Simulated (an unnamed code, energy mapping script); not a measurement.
# Spin model of RbCrBr3 in a distorted perovskite structure from collinear orders (octahedra turned by 3°)

Aim: the exchange couplings of RbCrBr3 in a distorted perovskite structure from the energies of a few collinear orders, and the ordering temperature that they give.

Program: the unnamed code. Level of theory: PBEsol with U = 3.32 eV on Cr d, ortho-atomic projectors; plane waves, U on orthogonalised atomic orbitals unless named otherwise, collinear spin, no spin–orbit coupling. Results are calculated unless marked as measured.

### 1. Starting point

Symmetry: P4/mbm, No. 127, tetragonal system. The conventional cell has a = 7.414 Å, b = 7.414 Å, c = 5.250 Å, α = 90.00°, β = 90.00°, γ = 90.00°. Rb has 12 Br at 3.61 to 3.81 Å nearest. Nearest to Cr lie 6 Br at 2.62 Å. Nearest to Br lie 2 Cr at 2.62 Å and 4 Rb at 3.71 Å. Nearest to Br lie 2 Cr at 2.62 Å and 4 Rb at 3.61 to 3.81 Å. perovskite prototype, lattice guessed from radii. Farther neighbours and most contacts between anions are not listed.

This cell was built for the study (perovskite prototype, lattice guessed from radii), not taken from an experiment; the compound need not form in this structure.

The parent cell was relaxed beforehand in the unnamed code under PBEsol with U = 3.15 eV on Cr d, ortho-atomic projectors, from parallel moments.

This cell differs from the relaxed one by: octahedra turned by 3°. The bonds from the magnetic cation to the anions keep their length, so the cell shrinks in the plane.

A Hubbard U penalises fractional filling of the shell. It raises the cost of virtual hops to the neighbours, so couplings that rest on such hops usually weaken.

### 2. A run to fix the orbital filling

A corrected shell can settle in several orbital fillings. One parallel run, with an occupation width a fifth wider than the orders use, therefore is to supply the occupation matrices. All orders start from them.

Input file input.yaml:

```yaml
crystal:
  lattice:
    - [5.2423954895, 5.2423954895, 0.0]
    - [-5.2423954895, 5.2423954895, 0.0]
    - [0.0, 0.0, 5.24958987]
  atoms:
    - { symbol: Rb, position: [0.0, 0.5, 0.5] }
    - { symbol: Rb, position: [0.5, 0.0, 0.5] }
    - { symbol: Cr, position: [0.0, 0.0, 0.0], spin: 3.0 }
    - { symbol: Cr, position: [0.5, 0.5, 0.0], spin: 3.0 }
    - { symbol: Br, position: [0.0, 0.0, 0.5] }
    - { symbol: Br, position: [0.5, 0.5, 0.5] }
    - { symbol: Br, position: [0.263101945, 0.236898055, 0.0] }
    - { symbol: Br, position: [0.736898055, 0.763101945, 0.0] }
    - { symbol: Br, position: [0.236898055, 0.736898055, 0.0] }
    - { symbol: Br, position: [0.763101945, 0.263101945, 0.0] }
magnetization:
  spin_polarized: true
kpoints:
  mp_grid: { grid: [5, 5, 7] }
hamiltonian:
  xc: pbesol
  hubbard:
    sites: [{ species: Cr, l: d, u_eff: 3.32 }]
    projectors: ortho-atomic
scf:
  occupations: { method: fermi_dirac, width: 0.06 }
output:
  eigenvalues: true
```

Run with:

```
dft run input.yaml --threads 4 --pin off --max-ram 8192MiB --backend cpu --events-out ev --progress --plain --runs-dir out
```

Numbers of over 12 decimals in the logs are rounded to 6 here.

What it wrote:

```text
Engine: dft, aarch64-unknown-linux-gnu
Pseudopotentials: kind: paw
Pseudopotential: Rb, paw, valence charge 9, recommended cutoff 420 eV (normal), Rb.paw
Pseudopotential: Cr, paw, valence charge 14, recommended cutoff 420 eV (normal), Cr.paw
Pseudopotential: Br, paw, valence charge 7, recommended cutoff 420 eV (normal), Br.paw
Functional definition: PBEsol
  exchange = pbesol_x
  correlation = pbesol_c
Crystal: 10 atoms, lattice volume = 288.546 Å³
Basis set: ecut = 420 eV, 5633 PW (Γ)
Bands: 57, of which v1, the nominal top of the filled ones, is band 44 counted from 1 (43 counted from 0)
Symmetry: 16 space group operations
Space group: P4/mbm (ITA 127), of the structure as read, at distance tolerance 6.6e-5 Å
Magnetic group: BNS 127.387 (UNI 1047), of the structure as read, at distance tolerance 6.6e-5 Å
k-points: 24 of 175
Non-local potential: Rb, projectors of the file, l = 0: 3, l = 1: 2, l = 2: 2
Non-local potential: Cr, projectors of the file, l = 0: 3, l = 1: 2, l = 2: 3, l = 3: 1
Non-local potential: Br, projectors of the file, l = 0: 2, l = 1: 2, l = 2: 2
PAW form: soft (Blöchl's): semilocal exchange-correlation on the pseudo side does not see the compensation charge
PAW frozen core: Rb, regenerated for the run's functional, and the local potential with it (the file was generated under x = pbe(κ = 0.804, μ = 0.219515), c = pbe(β = 0.066725))
PAW frozen core: Cr, regenerated for the run's functional, and the local potential with it (the file was generated under x = pbe(κ = 0.804, μ = 0.219515), c = pbe(β = 0.066725))
PAW frozen core: Br, regenerated for the run's functional, and the local potential with it (the file was generated under x = pbe(κ = 0.804, μ = 0.219515), c = pbe(β = 0.066725))
PAW one-centre angular grid: Rb, 110 points (default); XC on 64 Gauss nodes
PAW one-centre angular grid: Cr, 590 points (default); XC on 64 Gauss nodes
PAW one-centre angular grid: Br, 110 points (default); XC on 64 Gauss nodes
Initial density: superposition of atomic densities (chi_scale 0.1, normalization cell, long waves kept (reshape's long-wave potential 0.00 eV rms))
Starting moments: Σ|m| = 6 μB on 2 of 10 sites
Initial wavefunctions: pseudopotential atomic-orbital guess
Functional: x = pbesol(κ = 0.804, μ = 0.123457), c = pbesol(β = 0.046)
SCF iter   1: F=—  HF=-29559.456538 eV  |F-HF|=—  |Δ(HF+E_count)|=         —  Δρ=4.09e-2 (↑4.09e-2 ↓1.94e-2)  dr2=6.53e0  dr2_m=1.66e0  M=8.000 μB ∫|m|=8.750 μB  β_m=1.00  ethr=3.10e-3  ⟨swp⟩=11.0  Hψ=13521  notcnv=0  defer=12
preconditioner: auto → Kerker (q_TF=auto, 2.238 Å⁻¹)  [metal: Δε(μ)=0.014 eV  Ē_g=10.095 eV  σ=0.060 eV  W_gap=0.06  n_scr=46 (ndim 8)  ℏωp=18.0 eV  f_vac=0.000  D(μ)=2.14/eV (n_scr^D=4)]
[...]
Symmetry: 8 space group operations
k-points: 36 of 175
[...]
Starting moments: Σ|m| = 6 μB on 2 of 10 sites; this step starts from the density that it was given
[...]
spin=Collinear: Kerker preconditioning applied to the charge; magnetization (m = ρ↑ − ρ↓) channel mixes plain (no charge-response kernel on spin).
[...]
an SCF along what the orbitals of the run's state read of its open shells (or to have them read: on a GPU, or by another smearing), with 8 of the crystal's symmetry operations given up (36 k-points in place of 24), reached no lower state that the run goes on to. This is no proof of a minimum
[...]
spin=Collinear: Kerker preconditioning applied to the charge; magnetization (m = ρ↑ − ρ↓) channel mixes plain (no charge-response kernel on spin).
[...]
an SCF along what the orbitals of the run's state read of its open shells (or to have them read: on a GPU, or by another smearing), with 8 of the crystal's symmetry operations given up (36 k-points in place of 24), reached no lower state that the run goes on to. This is no proof of a minimum
SCF converged after 16 iterations
Magnetization: 8.0000 μB (48.0000 up, 40.0000 down)
Absolute magnetization: 8.8866 μB (∫|ρ↑−ρ↓|, with the PAW one-centre terms)
Spin contamination: 0.2549 ħ² per cell (⟨S²⟩ above its minimum at these occupations)
Per-site moments (μB) at R_I (Å): [(0.00245124, 1.490658), (0.00245124, 1.490658), (3.715322, 1.082728), (3.715322, 1.082728), (-0.056963, 1.082728), (-0.056963, 1.082728), (-0.057575, 1.082728), (-0.057575, 1.082728), (-0.057575, 1.082728), (-0.057575, 1.082728)]
Free energy (F): -29559.111966 eV
Harris-Foulkes:  -29559.111966 eV  (|F-HF|=2.06e-8)
Internal energy: -29559.090005 eV  (E = F + TS)
E sigma→0 (E₀):  -29559.100986 eV
Entropy (-TS):   -0.021961 eV (-2.196 meV/atom)
Fermi energy:    4.945785 eV
--- Per-component energies (eV) ---
  E_band       = -867.337894
  E_kinetic    = 1871.514383
  E_local      = -7187.506305  (includes V_loc(G=0)·N_el)
  E_nonlocal   = 948.459731
  E_hartree    = 2698.557850
  E_xc         = -2101.887998
  E_vxc        = -1246.574384  (∫ρ·V_xc dr)
  E_hubbard    = 2.444718  (on-site DFT+U / exact-exchange correction)
  E_vhub       = -10.878053  (the Hubbard potential's part of the band-sum identity)
  E_paw        = -20701.352124  (= ΣΔE_a)
  E_vpaw       = -639.476032  (= ΣTr[D̂ρ^β])
  E_aug_tail   = 0.000715  (compensation charges beyond the density's cutoff)
  E_ewald      = -5090.441937
  E_core_change = 1.120962  (= ΣΔE_core)
  E_smearing   = -0.021961  (= −TS)
  E_closure    = 0.000000  (closes the sum)
  Σ components = -29559.111966   (vs F -29559.111966, Δ=0.00e0)
--- Band table (eV; the first three rows and the last of 48) ---
  k-point 0 ↑: bands = [... 40 lower, 3.3589, 3.3589, 3.4864, 3.6487, 3.6679, 3.6679, 3.8347, 3.8562, ... 9 higher]
  k-point 1 ↑: bands = [... 40 lower, 3.4062, 3.4062, 3.5041, 3.6697, 3.6697, 3.6902, 3.8357, 4.2245, ... 9 higher]
  k-point 2 ↑: bands = [... 40 lower, 3.5465, 3.5685, 3.5685, 3.6775, 3.6775, 3.7083, 3.8391, 4.5480, ... 9 higher]
  k-point 23 ↓: bands = [... 40 lower, 8.6651, 8.7812, 9.2710, 9.3141, 9.3204, 9.3565, 9.4957, 9.5609, ... 9 higher]
Occupation matrices written to <dir>
```

The job ended after 2.1 min (4 threads of Arm Neoverse V2, shared host; peak memory 3 GiB; 8.3 min of CPU time).

This step gave:

```yaml
final_state: ferromagnetic
electrons_in_the_corrected_shells: 4.749, 4.749 e
largest_moment: 3.715 μB
```

### 3. Run 1 (parallel; cell A, 10 atoms)

Each cell gets its own parallel run on the same mesh, so that most of the mesh error cancels in the differences.

This run holds the same structure in another cell (a 7.414 → 5.250 Å, c 5.250 → 7.414 Å).

Input file input.yaml:

```yaml
crystal:
  lattice:
    - [0.0, 0.0, 5.24958987]
    - [5.2423954895, 5.2423954895, 0.0]
    - [-5.2423954895, 5.2423954895, 0.0]
  atoms:
    - { symbol: Rb, position: [0.5, 0.0, 0.5] }
    - { symbol: Rb, position: [0.5, 0.5, 0.0] }
    - { symbol: Cr, position: [0.0, 0.0, 0.0], spin: 3.0 }
    - { symbol: Cr, position: [0.0, 0.5, 0.5], spin: 3.0 }
    - { symbol: Br, position: [0.5, 0.0, 0.0] }
    - { symbol: Br, position: [0.5, 0.5, 0.5] }
    - { symbol: Br, position: [0.0, 0.263101945, 0.236898055] }
    - { symbol: Br, position: [0.0, 0.736898055, 0.763101945] }
    - { symbol: Br, position: [0.0, 0.236898055, 0.736898055] }
    - { symbol: Br, position: [0.0, 0.763101945, 0.263101945] }
magnetization:
  spin_polarized: true
kpoints:
  mp_grid: { grid: [7, 5, 5] }
hamiltonian:
  xc: pbesol
  hubbard:
    sites:
      - { species: Cr, l: d, u_eff: 3.32 }
      - { site: 2, l: d, u_eff: 3.32, starting_ns: [{ spin: up, occupation_matrix: cr3_major }, { spin: down, occupation_matrix: cr3_minor }] }
      - { site: 3, l: d, u_eff: 3.32, starting_ns: [{ spin: up, occupation_matrix: cr4_major }, { spin: down, occupation_matrix: cr4_minor }] }
    projectors: ortho-atomic
    occupation_matrices:
      cr3_major:
        matrix:
          - [0.716, 0.0, 0.0, 0.0, 0.0]
          - [0.0, 0.994, 0.0, 0.0, 0.0]
          - [0.0, 0.0, 0.994, 0.0, 0.0]
          - [0.0, 0.0, 0.0, 0.714, 0.031]
          - [0.0, 0.0, 0.0, 0.031, 0.991]
      cr3_minor:
        matrix:
          - [0.113, 0.0, 0.0, 0.0, 0.0]
          - [0.0, 0.038, 0.0, 0.0, 0.0]
          - [0.0, 0.0, 0.038, 0.0, 0.0]
          - [0.0, 0.0, 0.0, 0.113, -0.007]
          - [0.0, 0.0, 0.0, -0.007, 0.038]
      cr4_major:
        matrix:
          - [0.716, 0.0, 0.0, 0.0, 0.0]
          - [0.0, 0.994, 0.0, 0.0, 0.0]
          - [0.0, 0.0, 0.994, 0.0, 0.0]
          - [0.0, 0.0, 0.0, 0.714, -0.031]
          - [0.0, 0.0, 0.0, -0.031, 0.991]
      cr4_minor:
        matrix:
          - [0.113, 0.0, 0.0, 0.0, 0.0]
          - [0.0, 0.038, 0.0, 0.0, 0.0]
          - [0.0, 0.0, 0.038, 0.0, 0.0]
          - [0.0, 0.0, 0.0, 0.113, 0.007]
          - [0.0, 0.0, 0.0, 0.007, 0.038]
scf:
  occupations: { method: fermi_dirac, width: 0.05 }
output:
  eigenvalues: true
```

What it wrote:

```text
[...]
Crystal: 10 atoms, lattice volume = 288.546 Å³
Basis set: ecut = 420 eV, 5633 PW (Γ)
Bands: 57, of which v1, the nominal top of the filled ones, is band 44 counted from 1 (43 counted from 0)
Symmetry: 16 space group operations
[...]
k-points: 24 of 175
[...]
Starting moments: Σ|m| = 6 μB on 2 of 10 sites
[...]
SCF iter   1: F=—  HF=-29560.003981 eV  |F-HF|=—  |Δ(HF+E_count)|=         —  Δρ=3.90e-2 (↑3.90e-2 ↓2.01e-2)  dr2=5.71e0  dr2_m=1.65e0  M=8.000 μB ∫|m|=8.739 μB  β_m=1.00  ethr=3.10e-3  ⟨swp⟩=11.4  Hψ=13630  notcnv=0  defer=11
[...]
SCF iter   8: F=—  HF=-29559.099103 eV  |F-HF|=—  |Δ(HF+E_count)|=   1.01e-2  Δρ=3.00e-4 (↑2.85e-4 ↓3.00e-4)  dr2=7.98e-4  dr2_m=3.59e-6  M=8.000 μB ∫|m|=8.895 μB  β_m=0.30  ethr=3.40e-6  ⟨swp⟩=2.0  Hψ=4397  notcnv=0  defer=215
[...]
spin-set hold released at iteration 8 (site moments contracting): the magnetisation degrees of freedom join the quasi-Newton model from the next iteration; the mixer history was flushed
SCF iter   9: F=—  HF=-29559.103926 eV  |F-HF|=—  |Δ(HF+E_count)|=   4.82e-3  Δρ=2.32e-4 (↑2.05e-4 ↓2.32e-4)  dr2=5.03e-4  dr2_m=5.73e-6  M=8.000 μB ∫|m|=8.896 μB  β_m=0.65  ethr=9.07e-7  ⟨swp⟩=1.0  Hψ=2533  notcnv=0  defer=215
[...]
SCF iter  15: F=-29559.108500 eV  HF=-29559.108500 eV  |F-HF|=2.57e-8  |Δ(HF+E_count)|=   8.76e-8  Δρ=3.18e-6 (↑3.18e-6 ↓1.03e-6)  dr2=5.48e-8  dr2_m=4.42e-9  M=8.000 μB ∫|m|=8.901 μB  ethr=1.14e-10  ⟨swp⟩=13.5  Hψ=12448  notcnv=0
SCF 1 converged in 15 iterations: F = -29559.108500 eV  dr2 = 5.48e-8
[...]
SCF converged after 15 iterations
Magnetization: 8.0000 μB (48.0000 up, 40.0000 down)
Absolute magnetization: 8.8865 μB (∫|ρ↑−ρ↓|, with the PAW one-centre terms)
[...]
Per-site moments (μB) at R_I (Å): [(0.00245261, 1.490658), (0.00245261, 1.490658), (3.715344, 1.082728), (3.715344, 1.082728), (-0.057071, 1.082728), (-0.057071, 1.082728), (-0.057488, 1.082728), (-0.057488, 1.082728), (-0.057488, 1.082728), (-0.057488, 1.082728)]
Free energy (F): -29559.108500 eV
[...]
Internal energy: -29559.092160 eV  (E = F + TS)
E sigma→0 (E₀):  -29559.100330 eV
Entropy (-TS):   -0.016340 eV (-1.634 meV/atom)
Fermi energy:    4.945532 eV
[...]
--- Specified on-site occupations, and those of the state reported ---
  electrons in the specified blocks: 9.4980 specified, 9.4986 found
  site 3 (l=d) ↑: largest change of an orbital's occupation 0.0014; electrons 4.4090 specified, 4.4093 found; spectral distance 0.0019
[...]
site 3 (l=d) ↓: largest change of an orbital's occupation 0.0006; electrons 0.3400 specified, 0.3400 found; spectral distance 0.0007
[...]
--- Band table (eV; the first three rows and the last of 48) ---
  k-point 0 ↑: bands = [... 40 lower, 3.3590, 3.3590, 3.4870, 3.6499, 3.6676, 3.6676, 3.8311, 3.8585, ... 9 higher]
  k-point 1 ↑: bands = [... 40 lower, 3.1216, 3.3914, 3.4804, 3.5906, 3.6246, 3.6426, 3.9272, 4.0850, ... 9 higher]
  k-point 2 ↑: bands = [... 40 lower, 3.2948, 3.3449, 3.3851, 3.4728, 3.5023, 3.5736, 4.0129, 4.0607, ... 9 higher]
  k-point 23 ↓: bands = [... 40 lower, 8.6660, 8.7821, 9.2717, 9.3134, 9.3196, 9.3573, 9.4949, 9.5601, ... 9 higher]
Occupation matrices written to <dir>
```

It took 18 s on 4 threads; peak memory 1.1 GiB; 67 s of CPU time.

Spin moment in the sphere by atom:

```csv
atom,spin moment in the sphere (μB)
Rb1,0.00
Rb2,0.00
Cr3,3.72
Cr4,3.72
Br5,-0.06
Br6,-0.06
Br7,-0.06
Br8,-0.06
Br9,-0.06
Br10,-0.06
```

The run ends ferromagnetic.

[end of part 1 of 2]

[Logs and program files are shortened in this print: banners, set-up blocks, solver, clock and traceback lines can be left out without a mark of their own.]

[Logs are printed without paths, hosts, clocks, repeated set-up lines and the standing remarks that a program may print on its own settings, such as how far it seeks lower states.]

[Hosts, paths, dates, database ids (printed as entryN), source tags and the programs' standing remarks are cut or masked in the printed files.]

[Where a cell is said to come from a database of computed structures, the database is the Materials Project.]
